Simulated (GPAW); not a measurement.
# 1T-VSe2 monolayer: dipole along the normal against field, fitted and tested on a withheld row

System: 1T-VSe2 monolayer, 2 Se and 1 V in the cell. Cell as run: a = 3.352, b = 3.352, c = 21.155 Å, angles 90.0, 90.0, 120.0°, 3 atoms. From the study “1T-VSe2 monolayer in an electric field”.

Method: GPAW, PAW setups; layer in a repeated cell with vacuum, relaxation of atoms and in-plane cell; induced dipole against applied field (GPAW 26.7.0). Settings shared by all rows: cutoff 400 eV. One magnetic start was tried; another order may lie lower. The layer's cell and atoms come from the relaxation; spin-orbit coupling and temperature are left out.

Computed values, one withheld:

```tsv
field (V/Å)	dipole along the normal (e·Å)
-0.2	-0.0583
-0.1	-0.0292
-0.05	?
0	0.0003
0.05	0.0146
0.1	0.0292
0.2	0.0583
0.3	0.0875
```

**Question.** Fit the rows given and predict the dipole along the normal at field = -0.05 V/Å.

**Law.** In a weak field the induced dipole is proportional to the field, so the points should lie on a straight line whose intercept is the permanent dipole. In symbols, p = c0 + c1 F, with dipole along the normal in e·Å.

**Fit.** Least squares on 7 rows: the means are 0.05 for F and 0.0146286 for the value; the sums about the means are Sxx = 0.175 and Sxy = 0.05102. So c1 = Sxy/Sxx = 0.291543 and c0 = 0.0146286 − c1 × 0.05 = 5.1429e-5.

```tsv
field (V/Å)	computed	fit	computed − fit
-0.2	-0.0583	-0.05826	-0.00004
-0.1	-0.0292	-0.02910	-0.00010
0	0.0003	0.00005	0.00025
0.05	0.0146	0.01463	-0.00003
0.1	0.0292	0.02921	-0.00001
0.2	0.0583	0.05836	-0.00006
0.3	0.0875	0.08751	-0.00001
```

The slope, 0.292 e Å²/V, is the response of the cell; times 14.40 eV Å it is a polarisability volume α of 4.2 Å³. Over the cell's area of 9.728 Å², 4πα/A = 5.42 Å, which in a slab model is d (1 − 1/ε).

**Prediction.** At field = -0.05 V/Å the law predicts -0.01453 e·Å. The computed value is -0.0146 e·Å, within one unit of its last digit of the prediction. The row lies between fitted rows, so this is an interpolation. The miss is of the size of the rounding of the printed values.

Wall times in the study that this comes from, which may hold more runs than are used here (GPAW, whole script, PBE, spin-polarised, VSe2, 3 atoms, k-mesh 12×12, cutoff 400 eV): 8 runs, 66 s to 4.4 min each, on 1 thread of Arm Neoverse V1, shared host.

[Logs are printed without paths, hosts, clocks, repeated set-up lines and the standing remarks that a program may print on its own settings, such as how far it seeks lower states.]

[Hosts, paths, dates, database ids (printed as entryN), source tags and the programs' standing remarks are cut or masked in the printed files.]
